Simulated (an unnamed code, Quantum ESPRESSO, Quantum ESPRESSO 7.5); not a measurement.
# Ga chain with one bond drawn out by 0.3 Å: ballistic transmission

Aim: the zero-bias transmission with pwcond for this junction: Ga chain with one bond drawn out by 0.3 Å.

Main program and level: Quantum ESPRESSO 7.5; plane-wave DFT, PBE, GBRV ultrasoft pseudopotentials (cross-check by the unnamed code with PAW datasets).

### Step 1. The starting structure

The cell holds 10 atoms: 10 Ga. Cell: a = 7.500 Å, b = 7.500 Å, c = 25.800 Å, α = 90.0°, β = 90.0°, γ = 90.0°. Regions: left lead, 5 atoms (5 Ga); right lead, 5 atoms (5 Ga). Vacuum lies along a and b. The structure is stacked along c, and the current runs across the ab planes.

### Step 2. SCF with pw.x

One periodic cell holds a stretch of lead, the junction and more lead; the atoms stay as built.

The input, scf.in:

```
&control
  prefix = 'scf'
  outdir = './out'
  pseudo_dir = './pseudo'
  calculation = 'scf'
  tprnfor = .true.
/
&system
  ibrav = 0
  nat = 10
  ntyp = 1
  ecutwfc = 34
  ecutrho = 170
  occupations = 'smearing'
  smearing = 'mv'
  degauss = 0.01
/
&electrons
  conv_thr = 1e-07
  mixing_beta = 0.25
  electron_maxstep = 120
  mixing_mode = 'local-TF'
/
ATOMIC_SPECIES
  Ga  69.7230  ga_pbe_v1.4.uspp.F.UPF
CELL_PARAMETERS angstrom
  7.50000000000000 0.00000000000000 0.00000000000000
  0.00000000000000 7.50000000000000 0.00000000000000
  0.00000000000000 0.00000000000000 25.80000000000000
ATOMIC_POSITIONS crystal
  Ga  0.500000000000 0.500000000000 0.000000000000
  Ga  0.500000000000 0.500000000000 0.098837209302
  Ga  0.500000000000 0.500000000000 0.197674418605
  Ga  0.500000000000 0.500000000000 0.296511627907
  Ga  0.500000000000 0.500000000000 0.395348837209
  Ga  0.500000000000 0.500000000000 0.505813953488
  Ga  0.500000000000 0.500000000000 0.604651162791
  Ga  0.500000000000 0.500000000000 0.703488372093
  Ga  0.500000000000 0.500000000000 0.802325581395
  Ga  0.500000000000 0.500000000000 0.901162790698
K_POINTS automatic
  1 1 3 0 0 0
```

Run with:

```sh
$ OMP_NUM_THREADS=1 mpirun -n 2 pw.x -nk 1 -in scf.in > scf.out
```

What it wrote:

```text
Program PWSCF v.7.5 starts
[citation notice left out]

     Parallel version (MPI & OpenMP), running on       2 processor cores
     Number of MPI processes:                 2
     Threads/MPI process:                     1

     MPI processes distributed on     1 nodes
[...]
Current dimensions of program PWSCF are:
     Max number of different atomic species (ntypx) = 10
     Max number of k-points (npk) =  40000
     Max angular momentum in pseudopotentials (lmaxx) =  4
     Message from routine setup:
     using ibrav=0 with symmetry is DISCOURAGED, use correct ibrav instead

     R & G space division:  proc/nbgrp/npool/nimage =       2
     Subspace diagonalization in iterative solution of the eigenvalue problem:
     a serial algorithm will be used

     Parallelization info
     --------------------
     sticks:   dense  smooth     PW     G-vecs:    dense   smooth      PW
     Min        1354    1088    276               183270   131120   16796
     Max        1355    1089    277               183289   131125   16807
     Sum        2709    2177    553               366559   262245   33603

     Using Slab Decomposition

     bravais-lattice index     =            0
     lattice parameter (alat)  =      14.1729  a.u.
     unit-cell volume          =    9793.5204 (a.u.)^3
     number of atoms/cell      =           10
     number of atomic types    =            1
     number of electrons       =       190.00
     number of Kohn-Sham states=          114
     kinetic-energy cutoff     =      34.0000  Ry
     charge density cutoff     =     170.0000  Ry
     scf convergence threshold =      1.0E-07
     mixing beta               =       0.2500
     number of iterations used =            8  local-TF  mixing
     Exchange-correlation=  SLA  PW   PBX  PBC
                           (   1   4   3   4   0   0   0)

     celldm(1)=  14.172946  celldm(2)=   0.000000  celldm(3)=   0.000000
     celldm(4)=   0.000000  celldm(5)=   0.000000  celldm(6)=   0.000000

     crystal axes: (cart. coord. in units of alat)
               a(1) = (   1.000000   0.000000   0.000000 )
               a(2) = (   0.000000   1.000000   0.000000 )
               a(3) = (   0.000000   0.000000   3.440000 )

     reciprocal axes: (cart. coord. in units 2 pi/alat)
               b(1) = (  1.000000  0.000000  0.000000 )
               b(2) = (  0.000000  1.000000  0.000000 )
               b(3) = (  0.000000  0.000000  0.290698 )

     PseudoPot. # 1 for Ga read from file:
     ./pseudo/ga_pbe_v1.4.uspp.F.UPF
     Pseudo is Ultrasoft + core correction, Zval = 19.0
     Generated by new atomic code, or converted to UPF format
     Using radial grid of  871 points,  6 beta functions with:
                l(1) =   0
                l(2) =   0
                l(3) =   1
                l(4) =   1
                l(5) =   2
                l(6) =   2
     Q(r) pseudized with  8 coefficients,  rinner =    1.250   1.250   1.250
                                                       1.250   1.250

     atomic species   valence    mass     pseudopotential
     Ga               19.00    69.72300     Ga( 1.00)

      8 Sym. Ops. (no inversion) found

   Cartesian axes

     site n.     atom                  positions (alat units)
         1        Ga     tau(   1) = (   0.5000000   0.5000000   0.0000000  )
         2        Ga     tau(   2) = (   0.5000000   0.5000000   0.3400000  )
         3        Ga     tau(   3) = (   0.5000000   0.5000000   0.6800000  )
         4        Ga     tau(   4) = (   0.5000000   0.5000000   1.0200000  )
         5        Ga     tau(   5) = (   0.5000000   0.5000000   1.3600000  )
         6        Ga     tau(   6) = (   0.5000000   0.5000000   1.7400000  )
         7        Ga     tau(   7) = (   0.5000000   0.5000000   2.0800000  )
         8        Ga     tau(   8) = (   0.5000000   0.5000000   2.4200000  )
         9        Ga     tau(   9) = (   0.5000000   0.5000000   2.7600000  )
        10        Ga     tau(  10) = (   0.5000000   0.5000000   3.1000000  )

     number of k points=     2  Marzari-Vanderbilt smearing, width (Ry)=  0.0100
                       cart. coord. in units 2pi/alat
        k(    1) = (   0.0000000   0.0000000   0.0000000), wk =   0.6666667
        k(    2) = (   0.0000000   0.0000000   0.0968992), wk =   1.3333333

     Dense  grid:   366559 G-vectors     FFT dimensions: (  60,  60, 216)

     Smooth grid:   262245 G-vectors     FFT dimensions: (  54,  54, 192)

     Estimated max dynamical RAM per process >     834.08 MB

     Estimated total dynamical RAM >       1.63 GB

     Initial potential from superposition of free atoms

     starting charge     180.0000, renormalised to     190.0000

     negative rho (up, down):  5.735E-03 0.000E+00
     Starting wfcs are  120 randomized atomic wfcs

     total cpu time spent up to now is        3.8 secs

     per-process dynamical memory:   207.9 Mb

     Self-consistent Calculation

     iteration #  1     ecut=    34.00 Ry     beta= 0.25
     Davidson diagonalization with overlap
     ethr =  1.00E-02,  avg # of iterations =  5.0

     negative rho (up, down):  5.441E-01 0.000E+00

     total cpu time spent up to now is       18.6 secs

     total energy              =   -4145.54853039 Ry
     estimated scf accuracy    <     182.90475805 Ry

     iteration #  2     ecut=    34.00 Ry     beta= 0.25
[...]
negative rho (up, down):  7.660E-01 0.000E+00

[...]
total energy              =   -4152.81599162 Ry
     estimated scf accuracy    <      20.60303185 Ry

     iteration #  3     ecut=    34.00 Ry     beta= 0.25
[...]
negative rho (up, down):  9.507E-01 0.000E+00

[...]
total energy              =   -4152.64531019 Ry
     estimated scf accuracy    <       5.70688938 Ry

     iteration #  4     ecut=    34.00 Ry     beta= 0.25
[...]
negative rho (up, down):  1.061E+00 0.000E+00

[...]
total energy              =   -4152.31161197 Ry
     estimated scf accuracy    <       1.75198563 Ry

     iteration #  5     ecut=    34.00 Ry     beta= 0.25
[...]
negative rho (up, down):  8.753E-01 0.000E+00

[...]
total energy              =   -4152.41241929 Ry
     estimated scf accuracy    <       0.28797239 Ry

     iteration #  6     ecut=    34.00 Ry     beta= 0.25
[...]
negative rho (up, down):  7.806E-01 0.000E+00

[...]
total energy              =   -4152.43062191 Ry
     estimated scf accuracy    <       0.04271806 Ry

     iteration #  7     ecut=    34.00 Ry     beta= 0.25
[...]
negative rho (up, down):  1.565E-01 0.000E+00

[...]
total energy              =   -4152.39697668 Ry
     estimated scf accuracy    <       0.03187857 Ry

     iteration #  8     ecut=    34.00 Ry     beta= 0.25
[...]
negative rho (up, down):  1.321E-01 0.000E+00

[...]
total energy              =   -4152.40023226 Ry
     estimated scf accuracy    <       0.02060602 Ry

     iteration #  9     ecut=    34.00 Ry     beta= 0.25
[...]
negative rho (up, down):  4.006E-02 0.000E+00

[...]
total energy              =   -4152.39717051 Ry
     estimated scf accuracy    <       0.00483420 Ry

     iteration # 10     ecut=    34.00 Ry     beta= 0.25
[...]
negative rho (up, down):  5.340E-03 0.000E+00

[...]
total energy              =   -4152.39660992 Ry
     estimated scf accuracy    <       0.00158215 Ry

     iteration # 11     ecut=    34.00 Ry     beta= 0.25
[...]
negative rho (up, down):  6.279E-04 0.000E+00

[...]
total energy              =   -4152.39710534 Ry
     estimated scf accuracy    <       0.00009084 Ry

     iteration # 12     ecut=    34.00 Ry     beta= 0.25
[...]
negative rho (up, down):  4.049E-04 0.000E+00

[...]
total energy              =   -4152.39706577 Ry
     estimated scf accuracy    <       0.00013688 Ry

     iteration # 13     ecut=    34.00 Ry     beta= 0.25
[...]
negative rho (up, down):  2.410E-04 0.000E+00

[...]
total energy              =   -4152.39710551 Ry
     estimated scf accuracy    <       0.00001078 Ry

     iteration # 14     ecut=    34.00 Ry     beta= 0.25
[...]
negative rho (up, down):  1.137E-04 0.000E+00

[...]
total energy              =   -4152.39710627 Ry
     estimated scf accuracy    <       0.00000170 Ry

     iteration # 15     ecut=    34.00 Ry     beta= 0.25
[...]
negative rho (up, down):  1.436E-04 0.000E+00

[...]
total energy              =   -4152.39710675 Ry
     estimated scf accuracy    <       0.00000031 Ry

     iteration # 16     ecut=    34.00 Ry     beta= 0.25
[...]
negative rho (up, down):  1.493E-04 0.000E+00

[...]
total energy              =   -4152.39710703 Ry
     estimated scf accuracy    <       0.00000018 Ry

     iteration # 17     ecut=    34.00 Ry     beta= 0.25
[...]
negative rho (up, down):  1.551E-04 0.000E+00

[...]
End of self-consistent calculation

          k = 0.0000 0.0000 0.0000 ( 32715 PWs)   bands (ev):

   -96.6957 -96.6957 -96.6956 -96.6956 -96.6374 -96.6358 -96.5731 -96.5731
   -96.5724 -96.5724 -96.5592 -96.5592 -96.5592 -96.5592 -96.5362 -96.5362
   -96.5362 -96.5362 -96.5284 -96.5284 -96.5284 -96.5284 -96.5203 -96.5123
   -96.5025 -96.5015 -96.4939 -96.4938 -96.4751 -96.4751 -17.2261 -17.1721
   -17.1660 -17.0429 -17.0429 -17.0408 -17.0236 -17.0235 -17.0159 -17.0158
   -16.9970 -16.9970 -16.9918 -16.9865 -16.9865 -16.9383 -16.9383 -16.9050
   -16.9049 -16.9006 -16.9006 -16.8904 -16.8904 -16.8769 -16.8768 -16.8718
   -16.8717 -16.8577 -16.8575 -16.8575 -16.8574 -16.8537 -16.8513 -16.8513
   -16.8368 -16.8367 -16.8366 -16.8366 -16.8129 -16.8129 -16.7927 -16.7651
   -16.7651 -16.7223 -16.7223 -16.7094 -16.7094 -16.6843 -16.6180 -16.5798
    -9.0773  -8.8889  -8.8232  -8.2745  -8.1226  -7.1643  -6.9778  -5.5571
    -5.3623  -3.4917  -3.2134  -2.0017  -2.0017  -1.7765  -1.7765  -1.7485
    -1.7485  -1.1039  -1.1039  -1.0057  -1.0057  -0.8663  -0.6811   0.0245
     0.0245   0.1435   0.1435   0.8667   1.0856   1.1075   1.4593   1.4594
     1.7470   1.7702

          k = 0.0000 0.0000 0.0969 ( 32802 PWs)   bands (ev):

   -96.6957 -96.6957 -96.6956 -96.6956 -96.6374 -96.6358 -96.5731 -96.5731
   -96.5724 -96.5724 -96.5592 -96.5592 -96.5592 -96.5592 -96.5362 -96.5362
   -96.5362 -96.5362 -96.5284 -96.5284 -96.5284 -96.5284 -96.5203 -96.5123
   -96.5025 -96.5015 -96.4939 -96.4939 -96.4751 -96.4751 -17.2195 -17.2001
   -17.1298 -17.0745 -17.0428 -17.0428 -17.0236 -17.0235 -17.0159 -17.0158
   -16.9993 -16.9993 -16.9828 -16.9828 -16.9588 -16.9421 -16.9421 -16.9050
   -16.9049 -16.8956 -16.8956 -16.8904 -16.8904 -16.8812 -16.8769 -16.8768
   -16.8718 -16.8717 -16.8577 -16.8575 -16.8575 -16.8574 -16.8563 -16.8563
   -16.8368 -16.8367 -16.8366 -16.8366 -16.8094 -16.8094 -16.7723 -16.7668
   -16.7668 -16.7213 -16.7213 -16.7099 -16.7099 -16.6947 -16.6127 -16.5816
    -9.0594  -8.9695  -8.6977  -8.4620  -7.8873  -7.4877  -6.5984  -6.0410
    -4.8215  -4.1065  -2.5426  -1.9763  -1.9763  -1.8933  -1.8933  -1.6770
    -1.5819  -1.5819  -1.3390  -1.3390  -0.7245  -0.7245  -0.3343  -0.3343
     0.1769   0.5392   0.5392   0.8863   0.9768   1.0415   1.0415   1.1886
     1.2695   1.4913

     the Fermi energy is    -1.7729 ev

!    total energy              =   -4152.39710692 Ry
     estimated scf accuracy    <       0.00000008 Ry
     smearing contrib. (-TS)   =       0.00263242 Ry
     internal energy E=F+TS    =   -4152.39973934 Ry

     The total energy is F=E-TS. E is the sum of the following terms:
     one-electron contribution =   -6250.82028305 Ry
     hartree contribution      =    3111.10535042 Ry
     xc contribution           =    -483.35538984 Ry
     ewald contribution        =    -529.32941687 Ry

     convergence has been achieved in  17 iterations

     negative rho (up, down):  1.551E-04 0.000E+00

     Forces acting on atoms (cartesian axes, Ry/au):

     atom    1 type  1   force =     0.00000000    0.00000000   -0.00009008
     atom    2 type  1   force =     0.00000000    0.00000000    0.00002349
     atom    3 type  1   force =     0.00000000    0.00000000   -0.00060810
     atom    4 type  1   force =     0.00000000    0.00000000   -0.01058556
     atom    5 type  1   force =     0.00000000    0.00000000    0.01984510
     atom    6 type  1   force =     0.00000000    0.00000000   -0.01981032
     atom    7 type  1   force =     0.00000000    0.00000000    0.01065773
     atom    8 type  1   force =     0.00000000    0.00000000    0.00067127
     atom    9 type  1   force =     0.00000000    0.00000000   -0.00004932
     atom   10 type  1   force =     0.00000000    0.00000000   -0.00005421

     Total force =     0.031824     Total SCF correction =     0.000307

[...]
=------------------------------------------------------------------------------=
   JOB DONE.
=------------------------------------------------------------------------------=
```

It took 3.2 min on 2 MPI ranks of Arm Neoverse V2, shared host; peak memory 1.6 GiB; 6.5 min of CPU time.

Numbers from this step:

| Property | Result |
| --- | --- |
| free energy | -56496.2408 eV |
| Fermi energy | -1.773 eV |

The program's own clock; routines nest. Time by routine:

| routine | wall time (s) | calls |
| --- | --- | --- |
| PWSCF | 194.3 | 1 |
| electrons | 188.6 | 1 |
| c_bands | 139.1 | 17 |
| cegterg | 137.4 | 34 |
| h_psi | 80.69 | 178 |
| fftw | 68.01 | 23822 |
| vloc_psi | 60.88 | 178 |
| sum_band | 25.65 | 17 |
| calbec | 14.03 | 220 |
| mix_rho | 12.79 | 17 |
| h_psi:calbec | 9.56 | 178 |
| add_vuspsi | 9.56 | 178 |
| s_psi | 9.52 | 178 |
| newd | 9.37 | 18 |

The run needed 17 iterations to bring the estimated error under 1e-07 Ry; the largest force on any atom, held or free, is 0.51 eV/Å.

(Continued in part 2 of 4.)

[Logs are printed without paths, hosts, clocks, repeated set-up lines and the standing remarks that a program may print on its own settings, such as how far it seeks lower states.]

[Hosts, paths, dates, database ids (printed as entryN), source tags and the programs' standing remarks are cut or masked in the printed files.]

[Maps of the electrostatic potential energy from the unnamed code leave out the sawtooth potential of an applied field or a dipole correction, so their vacuum need not be flat; planar profiles and work functions include it.]
